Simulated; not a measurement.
# CaSiS3 (model cell, started as cubic perovskite with Si in the octahedra): a soft mode frozen in

Which phase does CaSiS3 (model cell, started as cubic perovskite with Si in the octahedra) fall into along its unstable mode, and how much energy does it gain?

Method: DFT LDA, scalar-relativistic, plane waves, PAW; PAW set soft_1.

The structure was built from a prototype and need not be the compound's stable phase.

## Step 1: The structure

Symmetry: Pm-3m, No. 221, cubic system. The conventional cell has a = 4.521 Å, b = 4.521 Å, c = 4.521 Å, α = 90.00°, β = 90.00°, γ = 90.00°. Ca has 12 S at 3.20 Å nearest. Nearest to Si lie 6 S at 2.26 Å. Nearest to S lie 2 Si at 2.26 Å and 4 Ca at 3.20 Å. Farther neighbours and most contacts between anions are not listed.

## Step 2: The dispersion

The cell comes from relaxations at this level that are not shown. Stability and thermal properties need the whole zone. Linear response on a 4×4×4 q mesh gives force constants as far as a supercell of that size would.

input.yaml

```yaml
crystal:
  lattice:
    - [4.5206973037, 0.0, 0.0]
    - [0.0, 4.5206973037, 0.0]
    - [0.0, 0.0, 4.5206973037]
  atoms:
    - { symbol: Ca, position: [0.0, 0.0, 0.0] }
    - { symbol: Si, position: [0.5, 0.5, 0.5] }
    - { symbol: S, position: [0.5, 0.5, 0.0] }
    - { symbol: S, position: [0.5, 0.0, 0.5] }
    - { symbol: S, position: [0.0, 0.5, 0.5] }
kpoints:
  mp_grid: { grid: [8, 8, 8] }
hamiltonian:
  xc: lda
  pseudopotentials: { kind: paw, paw: { folder: soft_1 }, xc_functional: pbe }
scf:
  occupations: { method: methfessel_paxton, width: 0.2 }
output:
  eigenvalues: true
phonons:
  method: dfpt
  qmesh: [4, 4, 4]
  temperatures: { t_max: 1000, t_step: 50 }
  qpath:
    path:
      - [[0.0, 0.0, 0.0], [0.0, 0.5, 0.0], [0.5, 0.5, 0.0], [0.0, 0.0, 0.0], [0.5, 0.5, 0.5], [0.0, 0.5, 0.0]]
      - [[0.5, 0.5, 0.5], [0.5, 0.5, 0.0]]
    npoints: 10
```

On the command line:

```bash
> dft run input.yaml --threads 4 --pin off --max-ram 16384MiB --backend cpu --events-out ev --progress --plain --runs-dir out
```

Numbers of over 12 decimals in the logs are rounded to 6 here.

The program printed:

```text
Engine: dft, aarch64-unknown-linux-gnu
Pseudopotentials: kind: paw
Pseudopotential: Ca, paw, valence charge 10, recommended cutoff 420 eV (normal), soft_1/Ca.paw
Pseudopotential: Si, paw, valence charge 4, recommended cutoff 420 eV (normal), soft_1/Si.paw
Pseudopotential: S, paw, valence charge 6, recommended cutoff 420 eV (normal), soft_1/S.paw
Functional definition: SPW92
  exchange = slater_x
  correlation = pw_c
Crystal: 5 atoms, lattice volume = 92.388 Å³
Basis set: ecut = 420 eV, 1839 PW (Γ), exchange–correlation on 64×64×64 points (8 copies of the dense FFT grid, shifted against one another)
Bands: 21, of which v1, the nominal top of the filled ones, is band 16 counted from 1 (15 counted from 0)
Symmetry: 48 space group operations
k-points: 35 of 512
Non-local potential: Ca, projectors of the file, l = 0: 3, l = 1: 2, l = 2: 2
Non-local potential: Si, projectors of the file, l = 0: 2, l = 1: 2, l = 2: 1
Non-local potential: S, projectors of the file, l = 0: 2, l = 1: 2, l = 2: 1
PAW form: soft (Blöchl's): semilocal exchange-correlation on the pseudo side does not see the compensation charge
PAW frozen core: Ca, regenerated for the run's functional, and the local potential with it (the file was generated under x = pbe(κ = 0.804, μ = 0.219515), c = pbe(β = 0.066725))
PAW frozen core: Si, regenerated for the run's functional, and the local potential with it (the file was generated under x = pbe(κ = 0.804, μ = 0.219515), c = pbe(β = 0.066725))
PAW frozen core: S, regenerated for the run's functional, and the local potential with it (the file was generated under x = pbe(κ = 0.804, μ = 0.219515), c = pbe(β = 0.066725))
PAW one-centre angular grid: Ca, 110 points (default); XC on 64 Gauss nodes
PAW one-centre angular grid: Si, 110 points (default); XC on 64 Gauss nodes
PAW one-centre angular grid: S, 110 points (default); XC on 64 Gauss nodes
Initial density: superposition of atomic densities (chi_scale 0.1, normalization cell, long waves kept (reshape's long-wave potential 0.00 eV rms))
Initial wavefunctions: pseudopotential atomic-orbital guess
Functional: x = slater, c = lda
SCF iter   1: F=—  HF=-4995.317620 eV  |F-HF|=—  |Δ(HF+E_count)|=         —  Δρ=4.08e-2  dr2=3.31e0  ethr=3.10e-3  ⟨swp⟩=8.1  Hψ=4732  notcnv=0
preconditioner: auto → Kerker (q_TF=auto, 2.286 Å⁻¹)  [metal: Δε(μ)=0.029 eV  Ē_g=7.711 eV  σ=0.200 eV  W_gap=0.12  n_scr=18 (ndim 8)  ℏωp=18.9 eV  f_vac=0.000  D(μ)=2.21/eV (n_scr^D=18)]
SCF iter   2: F=—  HF=-4994.516325 eV  |F-HF|=—  |Δ(HF+E_count)|=   8.01e-1  S|Δr|=    0.00e0  Δρ=1.94e-2  dr2=8.08e-1  ethr=3.10e-3  ⟨swp⟩=3.2  Hψ=1828  notcnv=0  defer=19
SCF iter   3: F=—  HF=-4994.253445 eV  |F-HF|=—  |Δ(HF+E_count)|=   2.63e-1  S|Δr|=    0.00e0  Δρ=5.93e-3  dr2=9.11e-2  ethr=2.52e-3  ⟨swp⟩=3.5  Hψ=1694  notcnv=0  defer=19
SCF iter   4: F=—  HF=-4994.222583 eV  |F-HF|=—  |Δ(HF+E_count)|=   3.09e-2  S|Δr|=    0.00e0  Δρ=1.62e-3  dr2=3.98e-3  ethr=2.85e-4  ⟨swp⟩=2.7  Hψ=1498  notcnv=0  defer=19
SCF iter   5: F=—  HF=-4994.221596 eV  |F-HF|=—  |Δ(HF+E_count)|=   9.87e-4  S|Δr|=    0.00e0  Δρ=3.74e-4  dr2=2.15e-4  ethr=1.24e-5  ⟨swp⟩=2.3  Hψ=1149  notcnv=0  defer=19
SCF iter   6: F=—  HF=-4994.221557 eV  |F-HF|=—  |Δ(HF+E_count)|=   3.88e-5  S|Δr|=    0.00e0  Δρ=1.02e-4  dr2=1.62e-5  ethr=6.72e-7  ⟨swp⟩=2.1  Hψ=1243  notcnv=0  defer=19
SCF iter   7: F=—  HF=-4994.221554 eV  |F-HF|=—  |Δ(HF+E_count)|=   2.75e-6  S|Δr|=    0.00e0  Δρ=2.06e-5  dr2=8.49e-7  ethr=5.06e-8  ⟨swp⟩=2.0  Hψ=1037  notcnv=0  defer=19
SCF iter   8: F=—  HF=-4994.221552 eV  |F-HF|=—  |Δ(HF+E_count)|=   2.02e-6  S|Δr|=    0.00e0  Δρ=3.30e-6  dr2=1.22e-8  ethr=2.65e-9  ⟨swp⟩=2.0  Hψ=1280  notcnv=0  defer=19
SCF iter   9: F=—  HF=-4994.221552 eV  |F-HF|=—  |Δ(HF+E_count)|=   1.18e-9  S|Δr|=    0.00e0  Δρ=7.65e-7  dr2=5.71e-10  ethr=3.80e-11  ⟨swp⟩=2.3  Hψ=1105  notcnv=0  defer=19
SCF iter  10: F=-4994.221552 eV  HF=-4994.221552 eV  |F-HF|=4.55e-12  |Δ(HF+E_count)|=  8.19e-11  S|Δr|=    0.00e0  Δρ=8.28e-8  dr2=5.59e-12  ethr=1.00e-12  ⟨swp⟩=11.7  Hψ=5651  notcnv=0
SCF 1 converged in 10 iterations: F = -4994.221552 eV  dr2 = 5.59e-12
  greatest PAW one-centre occupation: 0.995 electrons in one spin orbital (limit 2), on the Ca atom at site 0 (counted from 0), in its partial waves of l = 0
Initial density: read from a saved state, or passed on in memory by an earlier SCF of this step, an earlier step, the calling program or the single point that the run made first
iter 1 solved again at ethr=6.50e-7 eV; its pass at ethr=3.10e-3 eV (dr2=2.08e-4 eV) is discarded
SCF iter   1: F=—  HF=-4994.221556 eV  |F-HF|=—  |Δ(HF+E_count)|=         —  Δρ=1.45e-6  dr2=1.22e-9  ethr=6.50e-7  ⟨swp⟩=4.0  Hψ=6870  notcnv=0
eigensolver tolerance schedule: the retry pair's looser diagonalisation over-reported the residual by 169683.69 of it (diagonalisation noise at an unbounded share of the residual, at the tolerance the schedule requests for it); recorded, not acted on — ethr = c·dr2/N_el stays at c = 1.0e-1
preconditioner: auto → Kerker (q_TF=auto, 2.286 Å⁻¹)  [metal: Δε(μ)=0.017 eV  Ē_g=9.055 eV  σ=0.200 eV  W_gap=0.07  n_scr=18 (ndim 8)  ℏωp=18.9 eV  f_vac=0.000  D(μ)=2.45/eV (n_scr^D=18)]
SCF iter   2: F=—  HF=-4994.221552 eV  |F-HF|=—  |Δ(HF+E_count)|=   3.29e-6  S|Δr|=    0.00e0  Δρ=7.63e-7  dr2=3.83e-10  ethr=3.83e-12  ⟨swp⟩=5.1  Hψ=2474  notcnv=0
SCF iter   3: F=—  HF=-4994.221552 eV  |F-HF|=—  |Δ(HF+E_count)|=  7.82e-11  S|Δr|=    0.00e0  Δρ=4.90e-7  dr2=1.49e-10  ethr=1.20e-12  ⟨swp⟩=1.2  Hψ=750  notcnv=0
SCF iter   4: F=—  HF=-4994.221552 eV  |F-HF|=—  |Δ(HF+E_count)|=  4.09e-11  S|Δr|=    0.00e0  Δρ=2.25e-7  dr2=3.04e-11  ethr=1.00e-12  ⟨swp⟩=1.0  Hψ=735  notcnv=0
SCF iter   5: F=-4994.221552 eV  HF=-4994.221552 eV  |F-HF|=4.55e-12  |Δ(HF+E_count)|=  7.28e-12  S|Δr|=    0.00e0  Δρ=1.06e-7  dr2=6.40e-12  ethr=1.00e-12  ⟨swp⟩=4.9  Hψ=2412  notcnv=0
SCF 2 converged in 5 iterations: F = -4994.221552 eV  dr2 = 6.40e-12
phonons: the bands overlap, so this run is a metal and interpolates without the dipole-dipole term. If the crystal is really an insulator or semiconductor, its LO-TO splitting is missing
NSCF: frozen V_eff on 35 k-points
NSCF: frozen V_eff on 125 k-points
DFPT response loops at q = (0, 0, 0) (fractional): preconditioner auto → Kerker (q_TF=auto, 2.286 Å⁻¹) (partly filled bands, converged f_vac=0.000); β = 1.00, the filter's whole step (`scf.mixing.beta` (0.50) is not read by the response loops under this deck's `scf.mixing.preconditioner`; to damp them name `kerker` or `kerker_dos`, under which they read `scf.mixing.beta`, and type it under 1.00, their step now; both keys bind the ground state too); Broyden in place of MSR1
NSCF: frozen V_eff on 400 k-points
DFPT response loops at q = (0, 0, 0.25) (fractional): mixed as the last ones told, above
NSCF: frozen V_eff on 250 k-points
DFPT response loops at q = (0, 0, -0.5) (fractional): mixed as the last ones told, above
NSCF: frozen V_eff on 640 k-points
DFPT response loops at q = (0, 0.25, 0.25) (fractional): mixed as the last ones told, above
NSCF: frozen V_eff on 400 k-points
DFPT response loops at q = (0, 0.25, -0.5) (fractional): mixed as the last ones told, above
NSCF: frozen V_eff on 250 k-points
DFPT response loops at q = (0, -0.5, -0.5) (fractional): mixed as the last ones told, above
NSCF: frozen V_eff on 1024 k-points
DFPT response loops at q = (0.25, 0.25, 0.25) (fractional): mixed as the last ones told, above
NSCF: frozen V_eff on 640 k-points
DFPT response loops at q = (0.25, 0.25, -0.5) (fractional): mixed as the last ones told, above
NSCF: frozen V_eff on 400 k-points
DFPT response loops at q = (0.25, -0.5, -0.5) (fractional): mixed as the last ones told, above
NSCF: frozen V_eff on 250 k-points
DFPT response loops at q = (-0.5, -0.5, -0.5) (fractional): mixed as the last ones told, above
SCF converged after 10 iterations
Stability not checked: this state was not tested for a lower state beside it, because cold or Methfessel-Paxton smearing, or corrected tetrahedra, fill the levels in a way that the test cannot read (fill_not_monotonic; see scf.lower_state_search)
Free energy (F): -4994.221552 eV
Harris-Foulkes:  -4994.221552 eV  (|F-HF|=4.55e-12)
Internal energy: -4994.212786 eV  (E = F + TS)
E sigma→0 (E₀):  -4994.219361 eV
Entropy (-TS):   -0.008766 eV (-1.753 meV/atom)
Fermi energy:    7.983078 eV
--- Per-component energies (eV) ---
  E_band       = -98.706480
  E_kinetic    = 620.248897
  E_local      = -980.339039  (includes V_loc(G=0)·N_el)
  E_nonlocal   = 222.070769
  E_hartree    = 302.536469
  E_xc         = -450.648542
  E_vxc        = -459.818511  (∫ρ·V_xc dr)
  E_paw        = -3038.144431  (= ΣΔE_a)
  E_vpaw       = -105.941617  (= ΣTr[D̂ρ^β])
  E_aug_tail   = 0.000031  (compensation charges beyond the density's cutoff)
  E_ewald      = -1670.764030
  E_core_change = 0.827090  (= ΣΔE_core)
  E_smearing   = -0.008766  (= −TS)
  E_closure    = 0.000000  (closes the sum)
  Σ components = -4994.221552   (vs F -4994.221552, Δ=0.00e0)
--- Band table (eV; the first three rows and the last of 35) ---
  k-point 0: bands = [... 12 lower, 6.6783, 6.6783, 7.0479, 7.0479, 7.0479, 10.4999, 10.4999, 10.6296, ... 1 higher]
  k-point 1: bands = [... 12 lower, 6.4747, 6.4747, 6.8306, 6.9429, 6.9429, 10.6390, 10.7066, 10.8455, ... 1 higher]
  k-point 2: bands = [... 12 lower, 5.9770, 6.0324, 6.8090, 6.8090, 6.8581, 10.9259, 10.9818, 11.6029, ... 1 higher]
  k-point 34: bands = [... 12 lower, 6.0445, 8.4758, 8.4758, 8.4758, 10.2653, 10.3830, 10.3830, 10.3830, ... 1 higher]
--- Phonons (Γ-DFPT): 4 representative perturbations + reference (Σ response iterations 12) ---
  ASR residual: 7.962e-5 → 0.000e0 eV/Å²; symmetrization residual: 6.519e-6 eV/Å²
  ASR residual per site (eV/Å²): 7.96e-5 8.15e-6 2.39e-5 2.39e-5 2.39e-5
  Γ frequencies (cm⁻¹): -131.24 -131.24 -131.24 -77.30 -77.30 -77.30 0.00 0.00 0.00 40.32 40.32 40.32 361.69 361.69 361.69
--- Phonons (arbitrary-q DFPT): 10 irreducible q on the 4×4×4 mesh ---
  q = [0.0000, 0.0000, 0.0000] (star 1, of the zone-centre solve; hermiticity 1.18e-6, symmetrization 3.00e-14): -131.24 -131.24 -131.24 -77.30 -77.30 -77.30 -0.00 -0.00 0.00 40.32 40.32 40.32 361.69 361.69 361.69
  q = [0.0000, 0.0000, 0.2500] (star 6, 9 solved perturbations in 1560 linear systems a pass and spin channel, the states on 200 of 512 k-point pairs; hermiticity 1.28e-6, symmetrization 1.74e-13): -125.54 -118.32 -118.32 -98.69 -78.64 -78.64 36.34 36.34 44.41 70.46 70.46 188.36 337.39 356.91 356.91
  q = [0.0000, 0.0000, -0.5000] (star 3, 9 solved perturbations in 975 linear systems a pass and spin channel, the states on 125 of 512 k-point pairs; hermiticity 8.36e-7, symmetrization 3.67e-9): -124.75 -103.88 -95.71 -95.71 -95.01 -95.01 36.91 36.91 60.28 85.91 85.91 306.62 326.58 354.24 354.24
  q = [0.0000, 0.2500, 0.2500] (star 12, 9 solved perturbations in 2460 linear systems a pass and spin channel, the states on 320 of 512 k-point pairs; hermiticity 1.12e-6, symmetrization 1.44e-14): -160.01 -125.70 -106.38 -96.02 -75.03 18.71 36.62 38.44 65.43 96.44 201.92 213.19 317.23 352.06 368.79
  q = [0.0000, 0.2500, -0.5000] (star 12, 15 solved perturbations on 200 of 512 k-point pairs; hermiticity 1.06e-6, symmetrization 1.36e-8): -169.41 -134.44 -115.40 -86.93 -81.46 38.98 60.19 61.74 108.80 112.80 225.46 295.38 321.57 349.80 370.39
  q = [0.0000, -0.5000, -0.5000] (star 3, 9 solved perturbations in 975 linear systems a pass and spin channel, the states on 125 of 512 k-point pairs; hermiticity 1.17e-6, symmetrization 2.42e-9): -167.01 -142.96 -142.96 -70.27 -70.27 40.89 78.54 78.54 119.01 147.60 278.46 337.18 337.18 347.58 364.84
  q = [0.2500, 0.2500, 0.2500] (star 8, 4 solved perturbations in 1376 linear systems a pass and spin channel, the states on 512 of 512 k-point pairs; hermiticity 7.74e-7, symmetrization 7.50e-14): -156.85 -156.85 -155.69 -70.99 -70.99 24.79 79.08 79.74 79.74 215.81 215.81 235.78 315.34 315.34 398.59
  q = [0.2500, 0.2500, -0.5000] (star 12, 9 solved perturbations in 2460 linear systems a pass and spin channel, the states on 320 of 512 k-point pairs; hermiticity 9.04e-7, symmetrization 3.89e-9): -172.04 -169.59 -154.32 -67.54 -58.12 6.87 90.74 107.72 119.36 230.64 246.01 284.95 309.75 335.09 403.24
  q = [0.2500, -0.5000, -0.5000] (star 6, 9 solved perturbations in 1560 linear systems a pass and spin channel, the states on 200 of 512 k-point pairs; hermiticity 9.47e-7, symmetrization 5.18e-10): -172.97 -172.97 -172.92 -57.79 -57.79 -23.40 115.53 115.53 141.46 252.97 273.03 289.75 349.80 349.80 407.37
  q = [-0.5000, -0.5000, -0.5000] (star 1, 4 solved perturbations in 350 linear systems a pass and spin channel, the states on 125 of 512 k-point pairs; hermiticity 5.87e-7, symmetrization 8.04e-10): -181.94 -181.94 -181.94 -52.45 -52.45 -52.45 136.94 136.94 136.94 270.19 270.19 363.66 363.66 363.66 413.34
  sum rule: each row above includes the acoustic sum rule's correction from the zone centre's row sums; it moved no ω² by more than (0.74 cm⁻¹)²
  mesh force constants: q→R imaginary residual 6.41e-19; ASR residual 7.962e-5 → 0.000e0 eV/Å²; symmetrization residual 1.599e-14 eV/Å²
  interpolated dispersion: 62 rows × 15 modes
  density of states and harmonic sums: on the 16×16×16 q-mesh, interpolated from the force constants of a 4×4×4 supercell (no non-analytic term)
  largest difference from the sums on the solved wave vectors: F 4.87e-2 eV, S 5.51e-5 and C_V 9.03e-6 eV/K
  zero-point energy: 0.119301 eV/cell   skipped modes (ω ≤ 0): 903, of them read as no rigid motion or as one in doubt: 900 (5.386e0 modes/cell left out, lowest -181.94 cm⁻¹)   left out of the sums: 3.59e-1 of the cell's modes: C_V's classical limit lies that fraction below 3 k_B per atom; for a crystal, a wire or a layer, F and S can be off by more, and a phonons.interpolated_qmesh denser along its periods is the remedy for the sampling
```

The job ended after 11 min (4 threads of Arm Neoverse V1, shared host; peak memory 2.2 GiB; 42 min of CPU time).

Numbers from this step:

```
volume per atom                                         : 18.48 Å³
gap on the k-mesh                                       : 0 eV
sum-rule residual before enforcement                    : 7.96e-5 eV/Å²
lowest frequency on the path                            : -181.9 cm⁻¹
point group                                             : m-3m
highest frequency on the path or at a solved wavevector : 416.4 cm⁻¹
highest optical mode at the zone centre (no LO-TO term) : 361.7 cm⁻¹
lowest optical zone-centre mode                         : -131.2 cm⁻¹
lowest mode on the q mesh (acoustic modes at Γ apart)   : -181.9 cm⁻¹
```

Frequencies (cm⁻¹) solved at each irreducible wavevector; negative means imaginary. Frequencies by wavevector, by row:

```csv
q in reciprocal lattice units,star,mode 1,mode 2,mode 3,mode 4,mode 13,mode 14,mode 15
0 0 0,1,-131.2,-131.2,-131.2,-77.3,361.7,361.7,361.7
0 0 0.25,6,-125.5,-118.3,-118.3,-98.7,337.4,356.9,356.9
0 0 -0.5,3,-124.8,-103.9,-95.7,-95.7,326.6,354.2,354.2
0 0.25 0.25,12,-160,-125.7,-106.4,-96,317.2,352.1,368.8
0 0.25 -0.5,12,-169.4,-134.4,-115.4,-86.9,321.6,349.8,370.4
0 -0.5 -0.5,3,-167,-143,-143,-70.3,337.2,347.6,364.8
0.25 0.25 0.25,8,-156.8,-156.8,-155.7,-71,315.3,315.3,398.6
0.25 0.25 -0.5,12,-172,-169.6,-154.3,-67.5,309.8,335.1,403.2
0.25 -0.5 -0.5,6,-173,-173,-172.9,-57.8,349.8,349.8,407.4
-0.5 -0.5 -0.5,1,-181.9,-181.9,-181.9,-52.5,363.7,363.7,413.3
```

Interpolated from a 4×4×4 q mesh. Phonon branches along the path, in cm⁻¹:

```
    point  branch 1  branch 2  branch 3  branch 4  branch 12  branch 13  branch 14  branch 15
        Γ      -131      -131      -131       -77         40        362        362        362
  halfway      -126      -118      -118       -99        188        337        357        357
        X      -125      -104       -96       -96        307        327        354        354
  halfway      -169      -134      -115       -87        295        322        350        370
        M      -167      -143      -143       -70        337        337        348        365
  halfway      -160      -126      -106       -96        213        317        352        369
        Γ      -131      -131      -131       -77         40        362        362        362
  halfway      -157      -157      -156       -71        236        315        315        399
        R      -182      -182      -182       -52        364        364        364        413
  halfway      -172      -170      -154       -68        285        310        335        403
        X      -125      -104       -96       -96        307        327        354        354
jump to R      -182      -182      -182       -52        364        364        364        413
  halfway      -173      -173      -173       -58        290        350        350        407
        M      -167      -143      -143       -70        337        337        348        365
```

Symmetry leaves 10 wavevectors to solve. The lowest mode among them, the acoustic zeros apart, lies at q = (-0.5, -0.5, -0.5) and is imaginary, 181.9i cm⁻¹, so the energy falls along it.

(Part 1 of 2 ends here.)

[Logs are printed without paths, hosts, clocks, repeated set-up lines and the standing remarks that a program may print on its own settings, such as how far it seeks lower states.]

[Hosts, paths, dates, database ids (printed as entryN), source tags and the programs' standing remarks are cut or masked in the printed files.]
